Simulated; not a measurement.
# Mo(100) / 4 layers V(100) / Mo(100): conductance against the set of pseudopotentials

A convergence study of Mo(100) / 4 layers V(100) / Mo(100) over the set of pseudopotentials.

Method: unnamed-code plane-wave DFT, PBE, JTH PAW files; ballistic transport by layer matching (Landauer), zero bias, in the first sound run; inputs show where later runs differ, in the unnamed code.

## 1. Set-up

The cell holds 14 atoms: 10 Mo and 4 V. Its edges and angles: a = 3.147 Å, b = 3.147 Å, c = 21.331 Å, α = 90.0°, β = 90.0°, γ = 90.0°. It derives from Mo and V. Regions: lead, 10 atoms (10 Mo); films, 4 atoms (4 V). The structure is stacked along c, and the current runs across the ab planes.

## 2. Rung 1

This rung of a ladder sets the set of pseudopotentials to jth, with a cutoff of 1800 eV. Energies from -0.27 to 0.27 eV in steps of 0.036 eV cover the slope of the Fermi function at 300 K, so the program can form a conductance.

Contents of input.yaml:

```yaml
crystal:
  lattice:
    - [3.147, 0.0, 0.0]
    - [0.0, 3.147, 0.0]
    - [0.0, 0.0, 21.3305564433]
  atoms:
    - { symbol: Mo, position: [0.0, 0.0, 0.0368837073] }
    - { symbol: Mo, position: [0.5, 0.5, 0.1106511218] }
    - { symbol: Mo, position: [0.0, 0.0, 0.1844185364] }
    - { symbol: Mo, position: [0.5, 0.5, 0.258185951] }
    - { symbol: Mo, position: [0.0, 0.0, 0.3319533655] }
    - { symbol: V, position: [0.5, 0.5, 0.4016278046] }
    - { symbol: V, position: [0.0, 0.0, 0.4672092682] }
    - { symbol: V, position: [0.5, 0.5, 0.5327907318] }
    - { symbol: V, position: [0.0, 0.0, 0.5983721954] }
    - { symbol: Mo, position: [0.5, 0.5, 0.6680466345] }
    - { symbol: Mo, position: [0.0, 0.0, 0.741814049] }
    - { symbol: Mo, position: [0.5, 0.5, 0.8155814636] }
    - { symbol: Mo, position: [0.0, 0.0, 0.8893488782] }
    - { symbol: Mo, position: [0.5, 0.5, 0.9631162927] }
kpoints:
  mp_grid: { grid: [10, 10, 2] }
hamiltonian:
  xc: pbe
  pseudopotentials: { kind: paw, source: jth }
scf:
  occupations: { method: fermi_dirac, width: 0.1 }
output:
  transmission:
    leads: [[0, 1]]
    kmesh: [16, 16]
    e_range: [-0.27, 0.27]
    de: 0.036
```

Started as:

```bash
$ dft run input.yaml --threads 4 --pin off --max-ram 8192MiB --backend cpu --events-out ev --progress --plain --runs-dir out
```

Numbers of over 12 decimals in the logs are rounded to 6 here.

What it wrote:

```text
Warning: <dir> the checks of this Mo dataset prove no rule for summing its radial tables, as where they were carried onto another mesh than they were made on, and Gregory's rule is taken, under which a leading mesh point left out moves its sums only by what lay on the interval it spanned. That does not make them correct, and they differ from Quantum ESPRESSO's on this file; a re-export a fraction of a mesh step off can move them. hamiltonian.pseudopotentials.radial_quadrature: simpson_from_first_knot sums it by `pw.x`'s rule; on a PAW file no value gives `pw.x`'s numbers. What more to know: hamiltonian.pseudopotentials.radial_quadrature, in the input reference
Warning: <dir> the checks of this V dataset prove no rule for summing its radial tables, as where they were carried onto another mesh than they were made on, and Gregory's rule is taken, under which a leading mesh point left out moves its sums only by what lay on the interval it spanned. That does not make them correct, and they differ from Quantum ESPRESSO's on this file; a re-export a fraction of a mesh step off can move them. hamiltonian.pseudopotentials.radial_quadrature: simpson_from_first_knot sums it by `pw.x`'s rule; on a PAW file no value gives `pw.x`'s numbers. What more to know: hamiltonian.pseudopotentials.radial_quadrature, in the input reference
Engine: dft, x86_64-unknown-linux-gnu
Pseudopotentials: kind: paw
Pseudopotential: Mo, paw, valence charge 14, recommended cutoff 1800 eV (normal), Mo.paw
Pseudopotential: V, paw, valence charge 13, recommended cutoff 1410 eV (normal), V.paw
Functional definition: PBE
  parameter kappa = 0.804
  parameter beta = 0.066725
  exchange = pbe_x(kappa = kappa, mu = beta*pi^2/3)
  correlation = pbe_c(beta = beta)
Crystal: 14 atoms, lattice volume = 211.249 Å³
Basis set: ecut = 1800 eV, 36687 PW (Γ)
Bands: 116, of which v1, the nominal top of the filled ones, is band 96 counted from 1 (95 counted from 0)
Symmetry: 16 space group operations
Space group: P4/nmm (ITA 129), of the structure as read, at distance tolerance 6.0e-5 Å
k-points: 42 of 200
Non-local potential: Mo, projectors of the file, l = 0: 2, l = 1: 2, l = 2: 2
Non-local potential: V, projectors of the file, l = 0: 2, l = 1: 2, l = 2: 2
PAW form: soft (Blöchl's): semilocal exchange-correlation on the pseudo side does not see the compensation charge
PAW one-centre angular grid: Mo, 590 points (default); XC on 64 Gauss nodes
PAW one-centre angular grid: V, 590 points (default); XC on 64 Gauss nodes
Initial density: superposition of atomic densities (chi_scale 0.1, normalization cell, long waves of neutral atoms (reshape's long-wave potential 13.65 eV rms, cloud 3.07 Å wide))
Initial wavefunctions: pseudopotential atomic-orbital guess
Functional: x = pbe(κ = 0.804, μ = 0.219515), c = pbe(β = 0.066725)
SCF iter   1: F=—  HF=-61242.464530 eV  |F-HF|=—  |Δ(HF+E_count)|=         —  Δρ=4.75e-1  dr2=8.28e3  ethr=3.10e-3  ⟨swp⟩=5.9  Hψ=20558  notcnv=0  defer=5
preconditioner: auto → Kerker (q_TF=auto, 2.685 Å⁻¹)  [metal: Δε(μ)=0.002 eV  Ē_g=4.682 eV  σ=0.100 eV  W_gap=0.01  n_scr=70 (ndim 8)  ℏωp=22.9 eV  f_vac=0.000  D(μ)=14.54/eV (n_scr^D=158)]
SCF iter   2: F=—  HF=-61175.740755 eV  |F-HF|=—  |Δ(HF+E_count)|=    6.67e1  Δρ=1.43e-1  dr2=2.69e2  ethr=3.10e-3  ⟨swp⟩=4.6  Hψ=13084  notcnv=0  defer=25
SCF iter   3: F=—  HF=-61164.059196 eV  |F-HF|=—  |Δ(HF+E_count)|=    1.17e1  Δρ=6.21e-2  dr2=1.53e2  ethr=3.10e-3  ⟨swp⟩=4.1  Hψ=11452  notcnv=0  defer=31
SCF iter   4: F=—  HF=-61161.543630 eV  |F-HF|=—  |Δ(HF+E_count)|=    2.52e0  Δρ=3.03e-2  dr2=2.26e1  ethr=3.10e-3  ⟨swp⟩=4.8  Hψ=12652  notcnv=0  defer=1
SCF iter   5: F=—  HF=-61161.381210 eV  |F-HF|=—  |Δ(HF+E_count)|=   1.62e-1  Δρ=2.67e-2  dr2=2.82e0  ethr=3.10e-3  ⟨swp⟩=5.0  Hψ=9824  notcnv=0
SCF iter   6: F=—  HF=-61161.226675 eV  |F-HF|=—  |Δ(HF+E_count)|=   1.55e-1  Δρ=5.09e-3  dr2=1.65e-1  ethr=1.47e-3  ⟨swp⟩=3.7  Hψ=6828  notcnv=0
SCF iter   7: F=—  HF=-61161.221288 eV  |F-HF|=—  |Δ(HF+E_count)|=   5.39e-3  Δρ=1.68e-3  dr2=1.30e-2  ethr=8.59e-5  ⟨swp⟩=2.6  Hψ=6738  notcnv=0
SCF iter   8: F=—  HF=-61161.220749 eV  |F-HF|=—  |Δ(HF+E_count)|=   5.39e-4  Δρ=1.93e-4  dr2=2.19e-4  ethr=6.77e-6  ⟨swp⟩=2.0  Hψ=5514  notcnv=0  defer=1
SCF iter   9: F=—  HF=-61161.220739 eV  |F-HF|=—  |Δ(HF+E_count)|=   1.04e-5  Δρ=7.10e-5  dr2=5.08e-5  ethr=1.14e-7  ⟨swp⟩=2.0  Hψ=6335  notcnv=0
SCF iter  10: F=—  HF=-61161.220553 eV  |F-HF|=—  |Δ(HF+E_count)|=   1.85e-4  Δρ=1.73e-5  dr2=2.89e-6  ethr=2.64e-8  ⟨swp⟩=1.1  Hψ=4894  notcnv=0
SCF iter  11: F=—  HF=-61161.220553 eV  |F-HF|=—  |Δ(HF+E_count)|=   5.69e-8  Δρ=5.15e-6  dr2=1.25e-7  ethr=1.50e-9  ⟨swp⟩=1.9  Hψ=5646  notcnv=0
SCF iter  12: F=-61161.220553 eV  HF=-61161.220553 eV  |F-HF|=3.03e-9  |Δ(HF+E_count)|=   4.63e-9  Δρ=1.30e-6  dr2=4.62e-9  ethr=5.21e-11  ⟨swp⟩=7.7  Hψ=15468  notcnv=0
SCF 1 converged in 12 iterations: F = -61161.220553 eV  dr2 = 4.62e-9
  greatest PAW one-centre occupation: 0.997 electrons in one spin orbital (limit 2), on the V atom at site 7 (counted from 0), in its partial waves of l = 0
transmission: 253 of 2520 steps passed
transmission: 504 of 2520 steps passed
[...]
transmission: 2520 of 2520 steps passed
SCF converged after 12 iterations
Free energy (F): -61161.220553 eV
Harris-Foulkes:  -61161.220553 eV  (|F-HF|=3.03e-9)
Internal energy: -61160.865932 eV  (E = F + TS)
E sigma→0 (E₀):  -61161.043243 eV
Entropy (-TS):   -0.354621 eV (-25.330 meV/atom)
Fermi energy:    19.678582 eV
--- Per-component energies (eV) ---
  E_band       = -1154.752945
  E_kinetic    = 3702.430984
  E_local      = -13615.806888  (includes V_loc(G=0)·N_el)
  E_nonlocal   = 5362.492313
  E_hartree    = 4333.350479
  E_xc         = -1466.235471
  E_vxc        = -1892.576639  (∫ρ·V_xc dr)
  E_paw        = -37345.719879  (= ΣΔE_a)
  E_vpaw       = -3377.995226  (= ΣTr[D̂ρ^β])
  E_aug_tail   = 0.000162  (compensation charges beyond the density's cutoff)
  E_ewald      = -22131.377632
  E_smearing   = -0.354621  (= −TS)
  E_closure    = 0.000000  (closes the sum)
  Σ components = -61161.220553   (vs F -61161.220553, Δ=0.00e0)
--- Band table (eV; the first three rows and the last of 42) ---
  k-point 0: bands = [... 92 lower, 19.4568, 19.4568, 19.4756, 19.6134, 19.9030, 19.9030, 20.0138, 20.0226, ... 16 higher]
  k-point 1: bands = [... 92 lower, 19.3282, 19.3504, 19.4239, 19.4239, 19.8073, 19.8073, 19.9064, 19.9321, ... 16 higher]
  k-point 2: bands = [... 92 lower, 19.3889, 19.4731, 19.5432, 19.5705, 19.7724, 19.9974, 20.0017, 20.0984, ... 16 higher]
  k-point 41: bands = [... 92 lower, 19.5891, 19.5891, 20.7426, 20.7426, 21.0355, 21.0355, 21.3232, 21.3232, ... 16 higher]
--- Transmission ---
  basis      : 373 plane waves across, 56 finite elements along
  points     : 45, standing for a mesh of 16 x 16
  filling    : by the input's occupations and mesh, since the crystals that have channels conduct as metals do. If one of these is a semiconductor, that mesh has misplaced its level
  energies   : 16 from -0.270000 to 0.270000 eV about the Fermi level, 0.036000 eV apart; the leads are filled to 0.000000 eV, and channels, transmission and decay are at 0.018000 eV
  crystal 0  : Mo1, at the sites [0, 1], period 1.5735 Å, over 15.73 Å; its Hamiltonian steps by up to 4.7 meV
    offset         : up to 0.0000 Å between an atom of the period and one for which it stands
    filled         : 16.2 meV under the level at which it is neutral
    channels       : 1.632812e0 a spin
    conductance    : 1.2983e15 S/m² at 300 K; may be off by some 0.0 % by where its bands' edges are placed, 10.1 % from the k-mesh, 0.5 % from the distance to neutral
    slowest decay  : 0.0337 /Å at (0.3750, 0.3750)
  junction   : crystal 0 to crystal 0, 0.60 to 20.35 Å
    transmission   : 8.847428e-1 a spin
    conductance    : 7.0046e14 S/m² at 300 K (6.6407e14 on every other point, 7.0046e14 on every other energy)
    error estimate : 0.0 % from the energy spacing and 0.0 % from band edges of the leads and from resonances (wavevectors taken as independent; lower de), 14.0 % from the k-mesh, 1.4 % from the steps of its leads' Hamiltonians or their offsets (lay more layers), 0.3 % from the distance to neutral
    resistance     : 6.5741e-4 Ω µm² beyond half of each lead's own
```

Elapsed: 25 min, on 4 threads of Intel Xeon Platinum 8259CL at 2.50GHz (Skylake/Cascade Lake), shared host; peak memory 6.7 GiB; 1.6 h of CPU time.

This run has no spin polarisation, although V can carry a moment.

Numbers from this step:

| Item | Value |
| --- | --- |
| free energy | -61161.2206 eV |
| energy at zero smearing | -61161.0432 eV |
| Fermi energy | 19.68 eV |
| cell area | 9.904 Å² |
| step of the lead's potential | 4.7 meV |
| ballistic conductance of the lead | 1.30e15 S/m² |
| estimated errors of the lead's conductance | 0, 10.1, 0.5 % (band edges, k-mesh, distance from neutral) |
| lead conductance per cell | 1.659 G₀ |
| conductance of the junction | 7.00e14 S/m² |
| junction conductance per cell | 0.8953 G₀ |
| estimated errors of the junction's conductance | 0, 0, 14, 1.4, 0.3 % (energy step, band edges, k-mesh, leads' steps, distance from neutral) |
| area resistance that the stack adds (contact term taken off, spin by spin) | 0.6574 fΩ m² |

Per spin. Transmission, zone mean against energy, zero at the Fermi level:

```csv
energy (eV),"transmission, zone mean"
-0.270,0.920
-0.234,0.918
-0.198,0.898
-0.162,0.887
-0.126,0.892
-0.090,0.910
-0.054,0.902
-0.018,0.915
0.018,0.885
0.054,0.892
0.090,0.900
0.126,0.858
0.162,0.864
0.198,0.841
0.234,0.862
0.270,0.865
```

Per spin. The open channels, zone mean, lead by energy, zero at the Fermi level:

```csv
energy (eV),"open channels, zone mean, lead"
-0.270,1.57
-0.234,1.57
-0.198,1.57
-0.162,1.63
-0.126,1.66
-0.090,1.66
-0.054,1.63
-0.018,1.65
0.018,1.63
0.054,1.71
0.090,1.73
0.126,1.66
0.162,1.70
0.198,1.82
0.234,1.90
0.270,1.99
```

Transmission over k1 and k2. At -0.0180 eV from the Fermi level (the log's summary may quote the solved energy on the other side of it).

Values, 16 rows by 16 columns:
```
1.35 1.23 0.64 0.00 0.00 0.00 1.95 2.56 1.99 2.56 1.95 0.00 0.00 0.00 0.64 1.23
1.12 0.64 0.75 0.00 0.00 0.00 0.08 3.10 2.93 3.10 0.08 0.00 0.00 0.00 0.75 0.64
0.00 0.00 0.00 0.00 0.00 0.00 0.00 1.91 2.08 1.91 0.00 0.00 0.00 0.00 0.00 0.00
0.00 0.00 0.00 0.00 0.00 0.00 0.99 1.06 1.09 1.06 0.99 0.00 0.00 0.00 0.00 0.00
2.00 0.00 0.00 0.00 0.00 0.98 1.01 1.02 1.03 1.02 1.01 0.98 0.00 0.00 0.00 0.00
1.91 1.95 0.08 0.00 0.99 1.01 0.97 1.00 1.04 1.00 0.97 1.01 0.99 0.00 0.08 1.95
2.84 2.56 3.10 1.91 1.06 1.02 1.00 1.22 1.54 1.22 1.00 1.02 1.06 1.91 3.10 2.56
1.97 1.99 2.93 2.08 1.09 1.03 1.04 1.54 1.84 1.54 1.04 1.03 1.09 2.08 2.93 1.99
2.84 2.56 3.10 1.91 1.06 1.02 1.00 1.22 1.54 1.22 1.00 1.02 1.06 1.91 3.10 2.56
1.91 1.95 0.08 0.00 0.99 1.01 0.97 1.00 1.04 1.00 0.97 1.01 0.99 0.00 0.08 1.95
2.00 0.00 0.00 0.00 0.00 0.98 1.01 1.02 1.03 1.02 1.01 0.98 0.00 0.00 0.00 0.00
0.00 0.00 0.00 0.00 0.00 0.00 0.99 1.06 1.09 1.06 0.99 0.00 0.00 0.00 0.00 0.00
0.00 0.00 0.00 0.00 0.00 0.00 0.00 1.91 2.08 1.91 0.00 0.00 0.00 0.00 0.00 0.00
1.12 0.64 0.75 0.00 0.00 0.00 0.08 3.10 2.93 3.10 0.08 0.00 0.00 0.00 0.75 0.64
1.35 1.23 0.64 0.00 0.00 0.00 1.95 2.56 1.99 2.56 1.95 0.00 0.00 0.00 0.64 1.23
1.52 1.35 1.12 0.00 0.00 2.00 1.91 2.84 1.97 2.84 1.91 2.00 0.00 0.00 1.12 1.35
```
Columns: k1 (b1) from -0.5 to 0.438; rows upwards: k2 (b2) from -0.5 to 0.438.

The lead's potential steps by 4.7 meV from period to period, small in itself. The program estimates the junction's conductance to 14 % from the k-mesh, 0.3 % from the leads' distance from neutral and 1.4 % from their steps.

By hand: 1/G − 1/G_lead = 1/0.7005 − 1/1.298 = 0.657 fΩ m² with G in 10¹⁵ S/m².

## 3. Rung 2, cutoff 1142.88 eV

This rung of a ladder sets the set of pseudopotentials to nc-default, with a cutoff of 1142.88 eV.

This step: unnamed-code plane-wave DFT, PBE, norm-conserving files; ballistic transport by layer matching (Landauer), zero bias (unnamed code).

Edit input.yaml of step 2 so:

```diff
@@ -24,3 +24,3 @@
   xc: pbe
-  pseudopotentials: { kind: paw, source: jth }
+  pseudopotentials: { kind: nc }
 scf:
```

What it wrote:

```text
[...]
Crystal: 14 atoms, lattice volume = 211.249 Å³
Basis set: ecut = 1142.878222 eV, 18645 PW (Γ)
Bands: 116, of which v1, the nominal top of the filled ones, is band 96 counted from 1 (95 counted from 0)
Symmetry: 16 space group operations
[...]
k-points: 42 of 200
[...]
--- Transmission ---
  basis      : 241 plane waves across, 59 finite elements along
  points     : 45, standing for a mesh of 16 x 16
[...]
filled         : 16.3 meV under the level at which it is neutral
    channels       : 1.632812e0 a spin
[...]
slowest decay  : 0.0206 /Å at (0.3750, 0.3750)
  junction   : crystal 0 to crystal 0, 0.43 to 20.18 Å
    transmission   : 8.815933e-1 a spin
[...]
resistance     : 6.6103e-4 Ω µm² beyond half of each lead's own
[key lines of the parts left out:]
SCF converged after 17 iterations
Free energy (F): -27477.238197 eV
Fermi energy:    20.001785 eV
```

Wall time 9 min (4 threads); peak memory 3.7 GiB; 33 min of CPU time.

This step gave:

```yaml
free_energy: -27477.2382 eV
energy_at_zero_smearing: -27477.0612 eV
fermi_energy: 20.00 eV
step_of_the_lead_s_potential: 4 meV
estimated_errors_of_the_lead_s_conductance: 0, 10.2, 0.5 % (band edges, k-mesh, distance from neutral)
lead_conductance_per_cell: 1.663 G₀
junction_conductance_per_cell: 0.8941 G₀
estimated_errors_of_the_junction_s_conductance: 0.1, 0, 14, 1.2, 0.3 % (energy step, band edges, k-mesh, leads' steps, distance from neutral)
area_resistance_that_the_stack_adds_contact_term_taken_off_spin_by_spin: 0.6610 fΩ m²
```

Per spin. Table of transmission, zone mean by energy, zero at the Fermi level:

```csv
energy (eV),"transmission, zone mean"
-0.270,0.918
-0.234,0.917
-0.198,0.896
-0.162,0.886
-0.126,0.928
-0.090,0.905
-0.054,0.900
-0.018,0.914
0.018,0.882
0.054,0.890
0.090,0.905
0.126,0.880
0.162,0.867
0.198,0.835
0.234,0.872
0.270,0.865
```

The conductance of the junction is 7.0e14 S/m², 0.14 % under the 7.0e14 S/m² of the last finished run, within the error estimates, leads' steps apart, of 14 and 14 %.

(Part 1 of 2 ends here.)

[Logs are printed without paths, hosts, clocks, repeated set-up lines and the standing remarks that a program may print on its own settings, such as how far it seeks lower states.]

[Hosts, paths, dates, database ids (printed as entryN), source tags and the programs' standing remarks are cut or masked in the printed files.]
